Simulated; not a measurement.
# The stack of F-CC-F chair under H-CC-H chair, upper layer turned by 180° under a gate

Wanted: Fermi level and gate voltage of the stack of F-CC-F chair under H-CC-H chair, upper layer turned by 180° as it is charged.

Program: an electronic-structure code. Level of theory: plane-wave DFT, LDA, built-in PAW. Results are calculated unless marked as measured.

Report form: the programs' logs are mostly left out.

### 1. The structure

The cell holds 8 atoms: 2 F, 4 C and 2 H. Its edges and angles: a = 2.508 Å, b = 2.508 Å, c = 26.313 Å, α = 90.0°, β = 90.0°, γ = 120.0°. Regions: layer 1: F-CC-F chair, 4 atoms (2 F and 2 C); layer 2: H-CC-H chair, 4 atoms (2 H and 2 C). Vacuum lies along c.

### 2. Relaxing the slab

The starting cell is a guess, so the in-plane lattice and the atoms are relaxed first, with the slab cut off from its images along the normal. The program lengthens the vector along the normal by itself, so c and the volume that it reports differ from the typed ones.

Contents of input.yaml:

```yaml
crystal:
  lattice:
    - [2.508, 0.0, 0.0]
    - [-1.254, 2.1719917127, 0.0]
    - [0.0, 0.0, 26.3133333333]
  atoms:
    - { symbol: F, position: [0.6666666667, 0.3333333333, 0.342031923] }
    - { symbol: C, position: [0.6666666667, 0.3333333333, 0.3925766405] }
    - { symbol: C, position: [0.3333333333, 0.6666666667, 0.411831771] }
    - { symbol: F, position: [0.3333333333, 0.6666666667, 0.4623764885] }
    - { symbol: H, position: [0.6666666667, 0.3333333333, 0.557385356] }
    - { symbol: C, position: [0.6666666667, 0.3333333333, 0.5980491513] }
    - { symbol: C, position: [0.0, 0.0, 0.6173042817] }
    - { symbol: H, position: [0.0, 0.0, 0.657968077] }
  periodic: [true, true, false]
kpoints:
  mp_grid: { grid: [18, 18, 1] }
hamiltonian:
  xc: lda
scf:
  occupations: { method: fermi_dirac, width: 0.05 }
  convergence: { dr2_threshold: 1.0e-09 }
relax:
  f_tol: 0.004
  max_steps: 90
  cell: {}
output:
  write_potential: true
  write_density: true
  volumetric_format: npy
```

Started as:

```console
> dft run input.yaml --threads 4 --pin off --max-ram 6144MiB --backend cpu --events-out ev --progress --plain --runs-dir out
```

The job ended after 36 s (4 threads of Arm Neoverse V2, shared host; peak memory 0.54 GiB).

The steps of the relaxation:

| step | energy less that of the first step (eV) | largest force component (eV/Å) | volume (Å³) |
| --- | --- | --- | --- |
| 1 | 0.0000 | 2.8773 | 220.22 |
| 2 | -0.1165 | 0.5984 | 224.20 |
| 3 | -0.1326 | 0.2171 | 224.11 |
| 4 | -0.1331 | 0.0767 | 224.16 |
| 5 | -0.1337 | 0.0068 | 223.98 |
| 6 | -0.1337 | 0.0008 | 223.96 |
| 7* | -0.1424 | 0.0025 | 223.96 |
| 8 | -0.1421 | 0.0017 | 224.16 |
| 9* | -0.1426 | 0.0018 | 224.16 |

Relaxation steps marked * repeat the geometry before them on a plane-wave basis chosen anew for their cell, so energy and pressure can jump there.

The run keeps the 6 symmetry operations that it works with, so distortions that break them were not tested.

| cell as run | before | after | change |
| --- | --- | --- | --- |
| a (Å) | 2.508 | 2.530 | +0.9 % |
| b (Å) | 2.508 | 2.530 | +0.9 % |

The atoms that moved most (Å, along periodic axes as changes of fractional coordinates times the final cell, across vacuum about the mean position):

| atom | dx | dy | dz | length |
| --- | --- | --- | --- | --- |
| C7 | 0.000 | 0.000 | -0.165 | 0.165 |
| F4 | 0.000 | 0.000 | 0.153 | 0.153 |
| H5 | 0.000 | 0.000 | -0.150 | 0.150 |
| C2 | 0.000 | 0.000 | 0.141 | 0.141 |
| C3 | 0.000 | 0.000 | 0.128 | 0.128 |
| H8 | 0.000 | 0.000 | -0.120 | 0.120 |
| F1 | 0.000 | 0.000 | 0.118 | 0.118 |
| C6 | 0.000 | 0.000 | -0.105 | 0.105 |

This step gave:

```
energy at zero smearing : -2589.1227 eV
```

The lattice constant a goes from 2.508 to 2.530 Å.

### 3. Gated layer, added electrons 0

The slab is cut off from its images along the normal. A charged sheet stands for each gate, the layer takes the opposite charge, and a barrier ahead of the sheet keeps electrons from leaking to it. The uncharged case sets the zero; a dense mesh is needed because few carriers fill a small part of the zone.

The cell differs from the one that the last finished run ended in (c 40.427 → 46.375 Å).

Contents of input.yaml:

```yaml
crystal:
  lattice:
    - [2.5303567268, 0.0, 0.0]
    - [-1.2651783634, 2.1913532061, 0.0]
    - [0.0, 0.0, 46.375453266]
  atoms:
    - { symbol: F, position: [0.6666666667, 0.3333333333, 0.4129339694] }
    - { symbol: C, position: [0.6666666667, 0.3333333333, 0.4421055963] }
    - { symbol: C, position: [0.3333333333, 0.6666666667, 0.452748648] }
    - { symbol: F, position: [0.3333333333, 0.6666666667, 0.4819579309] }
    - { symbol: H, position: [0.6666666667, 0.3333333333, 0.529336564] }
    - { symbol: C, position: [0.6666666667, 0.3333333333, 0.5533800778] }
    - { symbol: C, position: [0.0, 0.0, 0.5630177655] }
    - { symbol: H, position: [0.0, 0.0, 0.5870660306] }
  periodic: [true, true, false]
  symmetry: { detect: true }
kpoints:
  mp_grid: { grid: [48, 48, 1] }
  band_path:
    path: [[0, 0, 0], [0.5, 0, 0], [0.33333333, 0.33333333, 0], [0, 0, 0]]
    npoints: 16
hamiltonian:
  xc: lda
scf:
  occupations: { method: fermi_dirac, width: 0.05 }
  convergence: { dr2_threshold: 1.0e-10 }
output:
  forces: true
  eigenvalues: true
  dos: { projected: true, e_range: [-3, 3], de: 0.01 }
  write_potential: true
  write_density: true
  volumetric_format: npy
  elf: true
external_charges:
  - { charge: 0, barrier: 10, axis: 3, height: 29.725, sigma: 0.25 }
```

The job ended after 50 s (4 threads; peak memory 1.3 GiB).

This step gave:

| Item | Value |
| --- | --- |
| energy at zero smearing | -2589.1202 eV |
| gap along the path | 0.2641 eV |
| smallest direct gap along the path | 0.2641 eV |
| gap, the smaller of path and mesh | 0.2641 eV |
| potential beyond the upper barrier and gate, less the barrier, from the Fermi level | 4.876 eV |

Running mean over a fixed 2.8 Å (it still follows the layers) of the planar mean; beyond a gate it holds the 10 eV model barrier. The electron's electrostatic potential energy less the Fermi level by z:

| z (Å) | electron's electrostatic potential energy less the Fermi level (eV) |
| --- | --- |
| 4 | 4.85 |
| 6 | 4.85 |
| 8 | 4.85 |
| 10 | 4.85 |
| 12 | 4.85 |
| 14 | 4.85 |
| 16 | 4.85 |
| 18 | 1.66 |
| 20 | -11.9 |
| 22 | -8.06 |
| 24 | 1.29 |
| 26 | -6.75 |
| 28 | 3.18 |
| 30 | 10.9 |
| 32 | 14.9 |
| 34 | 14.9 |
| 36 | 14.9 |
| 38 | 14.9 |
| 40 | 14.9 |
| 42 | 14.9 |

The density of states has structure finer than the step of the table below, so its rows give means over 0.2 eV, whole bins alone (the curve runs from -3 to 2.11 eV). Peaks (eV: height): -2.61: 2.87, -2.41: 3.11, -2.14: 2.76.

The density of states by energy, zero at the Fermi level of the run, which the smearing sets inside the gap; means over each step:

| energy (eV) | density of states (states/eV a cell) |
| --- | --- |
| -2.8 | 1.71 |
| -2.6 | 2.23 |
| -2.4 | 2.44 |
| -2.2 | 2.11 |
| -2.0 | 0.566 |
| -1.8 | 0.382 |
| -1.6 | 0.331 |
| -1.4 | 0.303 |
| -1.2 | 0.281 |
| -1.0 | 0.264 |
| -0.8 | 0.248 |
| -0.6 | 0.234 |
| -0.4 | 0.221 |
| -0.2 | 0.157 |
| 0.0 | 0 |
| 0.2 | 0.110 |
| 0.4 | 0.141 |
| 0.6 | 0.165 |
| 0.8 | 0.190 |
| 1.0 | 0.220 |
| 1.2 | 0.254 |
| 1.4 | 0.295 |
| 1.6 | 0.347 |
| 1.8 | 0.414 |
| 2.0 | 0.505 |

Projected DOS per atom over height of the atomic layer and energy from the Fermi level. Layers: F C C F H C2 H from below.

Values in states/eV, 22 rows by 7 columns, each cell a mean:
```
0.075 0.159 0.160 0.075 0.000 0.001 0.001
0.064 0.124 0.125 0.064 0.000 0.001 0.001
0.055 0.101 0.100 0.054 0.000 0.001 0.001
0.047 0.083 0.083 0.046 0.000 0.001 0.001
0.040 0.070 0.069 0.039 0.000 0.001 0.001
0.034 0.059 0.058 0.033 0.000 0.001 0.001
0.028 0.050 0.049 0.028 0.000 0.001 0.001
0.024 0.042 0.041 0.024 0.000 0.001 0.001
0.010 0.018 0.018 0.010 0.000 0.000 0.001
0.000 0.000 0.000 0.000 0.000 0.031 0.000
0.000 0.000 0.000 0.000 0.000 0.108 0.000
0.000 0.000 0.000 0.000 0.000 0.116 0.000
0.000 0.000 0.000 0.000 0.000 0.124 0.000
0.000 0.000 0.000 0.000 0.000 0.133 0.000
0.000 0.000 0.000 0.000 0.001 0.143 0.001
0.000 0.000 0.000 0.000 0.001 0.156 0.001
0.000 0.000 0.000 0.000 0.004 0.176 0.004
0.000 0.000 0.001 0.001 0.027 0.230 0.028
0.001 0.001 0.003 0.006 0.354 0.615 0.360
0.001 0.001 0.004 0.008 0.457 0.695 0.466
0.002 0.001 0.007 0.009 0.416 0.689 0.429
0.016 0.022 0.023 0.017 0.192 0.575 0.192
```
Columns: height of the atomic layer (Å) from 19.1 to 27.2 (not evenly spaced); rows upwards: energy from the Fermi level (eV) from -2.98 to 2.07.

Electronic bands along the path, in eV, zero at the Fermi level of the run, which the smearing sets inside the gap:

| point | band 13 | band 14 | band 15 | band 16 | band 17 | band 18 | band 19 | band 20 |
| --- | --- | --- | --- | --- | --- | --- | --- | --- |
| Γ | -2.95 | -2.77 | -0.15 | -0.15 | 0.12 | 4.30 | 4.65 | 4.66 |
| halfway | -4.87 | -3.94 | -2.30 | -2.05 | 1.79 | 5.18 | 5.83 | 6.35 |
| M | -5.68 | -4.51 | -3.33 | -3.13 | 2.49 | 5.99 | 6.30 | 7.42 |
| halfway | -5.80 | -5.35 | -4.75 | -3.24 | 4.45 | 6.22 | 7.23 | 7.79 |
| K | -6.93 | -6.32 | -3.99 | -3.99 | 6.07 | 6.19 | 7.80 | 7.85 |
| halfway | -5.16 | -4.62 | -3.61 | -2.15 | 2.65 | 6.11 | 6.27 | 6.79 |
| Γ | -2.95 | -2.77 | -0.15 | -0.15 | 0.12 | 4.30 | 4.65 | 4.66 |

Electrostatic potential energy in the ca plane at fractional y = 0.333, with atoms of F and C and H within 0.2 Å of it. With pseudopotentials it is smooth inside the atoms' cores, unlike the true potential.

Ten even steps from '0' (-56 eV) to '9' (10 eV), each cell a mean:
```
88888888864564356778888877753578888888899999
88888888730131026778888864520168888888899999
88888888610020016778888851410058888888899999
88888888731241026778888875630268888888899999
88888888875665456777888887765678888888899999
88888888888777666777788888877677888888899999
88888888888777656776788888877667888888899999
88888888888776666777888888877677888888899999
```
Columns run along c (16.0 Å, from fractional 0.33 to 0.68 of the cell; values clipped at the 3rd and 97th percentile), rows up along a (2.5 Å). Atoms in or near the plane, at fractional coordinates: F at (0.41, 0.67), C at (0.44, 0.67), H at (0.53, 0.67), C at (0.55, 0.67).

Valence density in the ca plane at fractional y = 0.333, with atoms of F and C and H within 0.2 Å of it. It is the smooth field of the valence electrons, not physical close to the nuclei.

Ten steps, logarithmic in the rise over the least value, from '0' (0 e/Å³) to '9' (12 e/Å³), each cell a mean:
```
00000000256544553222100023345532100000000000
00000001379855553111000134555542100000000000
00000001489865553110000135566542000000000000
00000000368755553111100124455542100000000000
00000000245434543222210012345432100000000000
00000000012223443334310001124432210000000000
00000000011112343344310000123433210000000000
00000000123223443233310001234432210000000000
```
Columns run along c (16.0 Å, from fractional 0.33 to 0.68 of the cell), rows up along a (2.5 Å). Atoms in or near the plane, at fractional coordinates: F at (0.41, 0.67), C at (0.44, 0.67), H at (0.53, 0.67), C at (0.55, 0.67).

ELF in the ca plane at fractional y = 0.333, with atoms of F and C and H within 0.2 Å of it. It is the smooth field of the valence electrons, not physical close to the nuclei.

Values in units of 1e-1, 5 rows by 16 columns, each cell a mean:
```
0.0 0.0 1.3 7.6 5.5 6.6 1.5 1.4 4.1 8.4 6.4 2.8 0.9 0.1 0.0 0.0
0.0 0.0 1.7 6.9 5.9 3.0 0.8 0.2 5.5 9.5 3.0 2.1 0.1 0.0 0.0 0.0
0.0 0.0 1.3 7.5 5.4 6.8 1.7 1.8 3.8 8.1 6.5 2.8 0.9 0.1 0.0 0.0
0.0 0.0 0.2 2.4 1.8 6.3 3.8 5.4 0.6 2.1 6.0 5.0 4.9 0.5 0.0 0.0
0.0 0.0 0.2 2.7 1.9 6.4 3.8 5.4 0.6 2.2 6.1 5.0 4.9 0.5 0.0 0.0
```
Columns run along c (16.0 Å, from fractional 0.33 to 0.68 of the cell), rows up along a (2.5 Å). Atoms in or near the plane, at fractional coordinates: F at (0.41, 0.67), C at (0.44, 0.67), H at (0.53, 0.67), C at (0.55, 0.67).

The gap, the smaller of path and mesh, is 0.264 eV.

### 4. Gated layer, added electrons 1×10¹³ per cm²

Changes to input.yaml since step 3:

```diff
@@ -16,7 +16,5 @@
   symmetry: { detect: true }
+total_charge: -0.005545
 kpoints:
   mp_grid: { grid: [48, 48, 1] }
-  band_path:
-    path: [[0, 0, 0], [0.5, 0, 0], [0.33333333, 0.33333333, 0], [0, 0, 0]]
-    npoints: 16
 hamiltonian:
@@ -29,3 +27,2 @@
   eigenvalues: true
-  dos: { projected: true, e_range: [-3, 3], de: 0.01 }
   write_potential: true
@@ -33,4 +30,4 @@
   volumetric_format: npy
-  elf: true
 external_charges:
   - { charge: 0, barrier: 10, axis: 3, height: 29.725, sigma: 0.25 }
+  - { charge: 0.005545, axis: 3, height: 31.225, sigma: 0.5 }
```

Run time: 57 s. Hardware: 4 threads; peak memory 1.3 GiB; 3.7 min of CPU time.

This step gave:

```
energy at zero smearing                                                             : -2589.1442 eV
potential beyond the upper barrier and gate, less the barrier, from the Fermi level : 3.829 eV
```

Force by atom:

| atom | x (eV/Å) | y (eV/Å) | z (eV/Å) | size |
| --- | --- | --- | --- | --- |
| F1 | 0.0000 | 0.0000 | -0.0050 | 0.0050 |
| C2 | 0.0000 | 0.0000 | 0.0253 | 0.0253 |
| C3 | 0.0000 | 0.0000 | -0.0694 | 0.0694 |
| F4 | 0.0000 | 0.0000 | 0.0552 | 0.0552 |
| H5 | 0.0000 | 0.0000 | 0.0119 | 0.0119 |
| C6 | 0.0000 | 0.0000 | -0.0130 | 0.0130 |
| C7 | 0.0000 | 0.0000 | -0.0142 | 0.0142 |
| H8 | 0.0000 | 0.0000 | 0.0061 | 0.0061 |

Against the uncharged case this takes +1.05 V.

### 5. Gated layer, added electrons -1×10¹³ per cm²

Changes to input.yaml since step 4:

```diff
@@ -16,3 +16,3 @@
   symmetry: { detect: true }
-total_charge: -0.005545
+total_charge: 0.005545
 kpoints:
@@ -32,2 +32,2 @@
   - { charge: 0, barrier: 10, axis: 3, height: 29.725, sigma: 0.25 }
-  - { charge: 0.005545, axis: 3, height: 31.225, sigma: 0.5 }
+  - { charge: -0.005545, axis: 3, height: 31.225, sigma: 0.5 }
```

The job ended after 58 s (4 threads; peak memory 1.3 GiB).

Against the uncharged case this takes -0.81 V.

### 6. Gated layer, added electrons 3×10¹³ per cm²

Changes to input.yaml since step 5:

```diff
@@ -16,3 +16,3 @@
   symmetry: { detect: true }
-total_charge: 0.005545
+total_charge: -0.016635
 kpoints:
@@ -32,2 +32,2 @@
   - { charge: 0, barrier: 10, axis: 3, height: 29.725, sigma: 0.25 }
-  - { charge: -0.005545, axis: 3, height: 31.225, sigma: 0.5 }
+  - { charge: 0.016635, axis: 3, height: 31.225, sigma: 0.5 }
```

The job ended after 54 s (4 threads; peak memory 1.3 GiB; 3.6 min of CPU time).

Against the uncharged case this takes +3.03 V.

### 7. Gated layer, added electrons -3×10¹³ per cm²

Changes to input.yaml since step 6:

```diff
@@ -16,3 +16,3 @@
   symmetry: { detect: true }
-total_charge: -0.016635
+total_charge: 0.016635
 kpoints:
@@ -32,2 +32,2 @@
   - { charge: 0, barrier: 10, axis: 3, height: 29.725, sigma: 0.25 }
-  - { charge: 0.016635, axis: 3, height: 31.225, sigma: 0.5 }
+  - { charge: -0.016635, axis: 3, height: 31.225, sigma: 0.5 }
```

Elapsed: 59 s, on 4 threads; peak memory 1.2 GiB.

Against the uncharged case this takes -2.26 V.

### 8. Gated layer, added electrons 10×10¹³ per cm²

Changes to input.yaml since step 7:

```diff
@@ -16,5 +16,8 @@
   symmetry: { detect: true }
-total_charge: 0.016635
+total_charge: -0.055449
 kpoints:
   mp_grid: { grid: [48, 48, 1] }
+  band_path:
+    path: [[0, 0, 0], [0.5, 0, 0], [0.33333333, 0.33333333, 0], [0, 0, 0]]
+    npoints: 16
 hamiltonian:
@@ -27,2 +30,3 @@
   eigenvalues: true
+  dos: { projected: true, e_range: [-3, 3], de: 0.01 }
   write_potential: true
@@ -30,4 +34,5 @@
   volumetric_format: npy
+  elf: true
 external_charges:
   - { charge: 0, barrier: 10, axis: 3, height: 29.725, sigma: 0.25 }
-  - { charge: -0.016635, axis: 3, height: 31.225, sigma: 0.5 }
+  - { charge: 0.055449, axis: 3, height: 31.225, sigma: 0.5 }
```

Elapsed: 58 s, on 4 threads; peak memory 1.3 GiB.

Against the uncharged case this takes +9.00 V.

### 9. Gated layer, added electrons -10×10¹³ per cm²

Changes to input.yaml since step 8:

```diff
@@ -16,3 +16,3 @@
   symmetry: { detect: true }
-total_charge: -0.055449
+total_charge: 0.055449
 kpoints:
@@ -37,2 +37,2 @@
   - { charge: 0, barrier: 10, axis: 3, height: 29.725, sigma: 0.25 }
-  - { charge: 0.055449, axis: 3, height: 31.225, sigma: 0.5 }
+  - { charge: -0.055449, axis: 3, height: 31.225, sigma: 0.5 }
```

The job ended after 68 s (4 threads; peak memory 1.3 GiB).

The density of states has structure finer than the step of the table below, so its rows give means over 0.2 eV, whole bins alone (the curve runs from -3 to 1.99 eV). Peaks (eV: height): -2.55: 3.19, -1.92: 3.20, -1.75: 2.85, -1.53: 3.29.

Density of states against energy, zero at the Fermi level; means over each step:

| energy (eV) | density of states (states/eV a cell) |
| --- | --- |
| -2.8 | 1.54 |
| -2.6 | 2.05 |
| -2.4 | 1.65 |
| -2.2 | 1.38 |
| -2.0 | 2.21 |
| -1.8 | 2.20 |
| -1.6 | 2.40 |
| -1.4 | 0.608 |
| -1.2 | 0.356 |
| -1.0 | 0.311 |
| -0.8 | 0.285 |
| -0.6 | 0.266 |
| -0.4 | 0.250 |
| -0.2 | 0.236 |
| 0.0 | 0.222 |
| 0.2 | 0.155 |
| 0.4 | 0 |
| 0.6 | 0.0372 |
| 0.8 | 0.130 |
| 1.0 | 0.152 |
| 1.2 | 0.176 |
| 1.4 | 0.204 |
| 1.6 | 0.236 |
| 1.8 | 0.273 |

Against the uncharged case this takes -7.31 V.

### 10. The series together

This step: plane-wave DFT, LDA, built-in PAW; charging by gates.

The potential behind each gate is read from every run and counted from the uncharged case.

Voltage on the gate against the layer's Fermi level, from the uncharged case. Gate voltage against added electrons:

| added electrons (10¹³ per cm²) | gate voltage (V) |
| --- | --- |
| -10.00 | -7.31 |
| -3.00 | -2.26 |
| -1.00 | -0.807 |
| 0.00 | 0 |
| 1.00 | 1.05 |
| 3.00 | 3.03 |
| 10.00 | 9.00 |

Charge step over voltage step between neighbouring densities. Table of total capacitance by added electrons:

| added electrons (10¹³ per cm²) | total capacitance (µF/cm²) |
| --- | --- |
| -6.50 | 2.22 |
| -2.00 | 2.21 |
| -0.50 | 1.99 |
| 0.50 | 1.53 |
| 2.00 | 1.62 |
| 6.50 | 1.88 |

Work function of the face away from the gate. The work function of the far face by added electrons:

| added electrons (1e13 /cm²) | work function of the far face (eV) |
| --- | --- |
| -10.00 | 5.35 |
| -3.00 | 5.07 |
| -1.00 | 4.96 |
| 0.00 | 4.85 |
| 1.00 | 4.74 |
| 3.00 | 4.69 |
| 10.00 | 4.66 |

By hand: 10¹³ electrons per cm² are 0.001 e/Å², which by Gauss's law end a field of 0.181 V/Å. At 10×10¹³ holes per cm² the field towards a gate is 1.810 V/Å, which over the 4 Å from the outer atoms would drop 7.24 V; the run needs 7.31 V.

### 11. Relaxing the charged layer, added electrons -10×10¹³ per cm²

This step: plane-wave DFT, LDA, built-in PAW.

The charged layer is pulled towards the gate and its bonds change, so the atoms are relaxed with one height held.

input.yaml, the sections that differ from step 9:

```yaml
kpoints:
  mp_grid: { grid: [24, 24, 1] }
scf:
  occupations: { method: fermi_dirac, width: 0.05 }
  convergence: { dr2_threshold: 1.0e-09 }
relax:
  f_tol: 0.003
  max_steps: 50
  constraints: [{ site: 4, fix: z }]
output:
  write_potential: true
  write_density: true
  volumetric_format: npy
# crystal, total_charge, hamiltonian, external_charges: as in step 9
```

Wall time 36 s (4 threads); peak memory 0.65 GiB; 2.3 min of CPU time.

Relaxation path:

| step | energy less that of the first step (eV) | largest force component (eV/Å) |
| --- | --- | --- |
| 1 | 0.0000 | 0.6089 |
| 2 | -0.0049 | 0.0867 |
| 3 | -0.0050 | 0.0165 |
| 4 | -0.0050 | 0.0008 |

The run keeps the 6 symmetry operations that it works with, so distortions that break them were not tested.

The atoms that moved most (Å):

| atom | dx | dy | dz | length |
| --- | --- | --- | --- | --- |
| C7 | 0.000 | 0.000 | 0.019 | 0.019 |
| H8 | 0.000 | 0.000 | 0.015 | 0.015 |
| F1 | 0.000 | 0.000 | 0.014 | 0.014 |
| C3 | 0.000 | 0.000 | 0.014 | 0.014 |
| F4 | 0.000 | 0.000 | 0.014 | 0.014 |
| C2 | 0.000 | 0.000 | 0.014 | 0.014 |

The relaxed structure:

```xyz
8
Lattice="2.5304 0.0000 0.0000 -1.2652 2.1914 0.0000 0.0000 0.0000 46.3755" Properties=species:S:1:pos:R:3
F     1.2652    0.7305   19.1641
C     1.2652    0.7305   20.5169
C     0.0000    1.4609   21.0105
F     0.0000    1.4609   22.3651
H     1.2652    0.7305   24.5482
C     1.2652    0.7305   25.6645
C     0.0000    0.0000   26.1288
H     0.0000    0.0000   27.2400
```

This step gave:

| Property | Result |
| --- | --- |
| energy at zero smearing | -2588.6633 eV |
| potential beyond the upper barrier and gate, less the barrier, from the Fermi level | 11.99 eV |

The relaxation took 4 steps and lowered the energy by 0.0050 eV; the largest force on the free atoms ends at 7.7e-4 eV/Å.

(Part 1 of 2 ends here.)

[Logs are printed without paths, hosts, clocks, repeated set-up lines and the standing remarks that a program may print on its own settings, such as how far it seeks lower states.]

[Hosts, paths, dates, database ids (printed as entryN), source tags and the programs' standing remarks are cut or masked in the printed files.]

[Maps of the electrostatic potential energy from the program leave out the sawtooth potential of an applied field or a dipole correction, so their vacuum need not be flat; planar profiles and work functions include it.]

[The density of states shown here was stored with 400 of the rows of the run's finer table, so its peaks can read low, often by over a quarter, or be missed, and its means over a window can be off by a tenth or more.]
